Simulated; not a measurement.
# Static equation of state of random alloy of the zinc-blende GaP-GaAs line, x = 0.375 (64 atoms)

The cell holds 64 atoms: 32 Ga, 20 P and 12 As. Its edges and angles: a = 11.200 Å, b = 11.200 Å, c = 11.200 Å, α = 90.0°, β = 90.0°, γ = 90.0°. It derives from GaP (zinc-blende GaP-GaAs) and GaAs, repeated 2×2×2. The starting structure: Zinc-blende GaP-GaAs: 64 atoms, 12 of 32 P sites given to As at random, cell and internal coordinates interpolated linearly between the end members (Vegard's rule); not relaxed, displaced by a Gaussian of 0.02 Å. Lattice constants are starting values near those of PBE.

Calculated with an electronic-structure code: Kohn-Sham DFT, PBE, PAW (set soft_2), plane waves; cutoff 420 eV, Γ point, fixed occupations. Cell and atoms were relaxed first, to V0 = 21.953 Å³ an atom at a residual P0 = -0.003 GPa. The cell was then scaled evenly, and the atoms were relaxed at each volume.

| volume (Å³/atom) | pressure (GPa) |
| --- | --- |
| 19.758 | 9.640 |
| 20.636 | ? |
| 21.295 | 2.356 |
| 22.612 | -2.000 |
| 23.270 | -3.686 |

Task: Fit the third-order Birch–Murnaghan equation to the rows given and interpolate to the withheld row.

**Working.**

Take the Eulerian strain f = ½[(V0/V)^(2/3) − 1] and the normalised pressure F = (P − P0) / [3f(1 + 2f)^(5/2)]. The third-order Birch–Murnaghan equation is then the line F = B0 + (3/2)B0(B′ − 4) f, so u = f and v = F.

| u = f | v = F (GPa) |
| --- | --- |
| 0.0363830 | 74.1199 |
| 0.0102567 | 72.8862 |
| -0.00975645 | 71.6389 |
| -0.0190507 | 71.0057 |

With n = 4: mean u = 0.00445814, mean v = 72.4127, Σ(u − ū)² = 0.0018075, Σ(u − ū)(v − v̄) = 0.10132. Slope b = 0.10132 / 0.0018075 = 56.056; intercept a = v̄ − b ū = 72.163.

So B0 = a = 72.2 GPa and B′ = 4 + 2b/(3a) = 4.52. At the withheld volume f = 0.02106, F = a + b f = 73.34 GPa, and P = P0 + 3f(1 + 2f)^(5/2) F.

Prediction at 20.636: 5.133 GPa. The run gave 5.146 GPa, so the fit is low by 0.013 GPa (0.25 % of the value).

B′ = 4.5 lies in the range of 3 to 6 that is common for dense crystals. Among the rows given, the largest miss of the fit is at 19.758, by 0.011 GPa (0.080 % of the range of the table).

Limits: Static cells at zero temperature; the cell shape is held. The program notes that the SCF threshold of these relaxations is loose for the stress. Only the Γ point is sampled, in a cell whose shortest periodic width is 11 Å.

Wall times in the study that this comes from, which may hold more runs than are used here (PBE, Ga8As3P5, 64 atoms, k-mesh 1×1×1, cutoff 420 eV), all on 4 threads of Arm Neoverse V1, shared host:

| run | runs | wall time |
| --- | --- | --- |
| SCF and DOS | 1 | 29 s |
| relaxation of atoms | 5 | 37 to 42 s each |

[Hosts, paths, dates, database ids (printed as entryN), source tags and the programs' standing remarks are cut or masked in the printed files.]
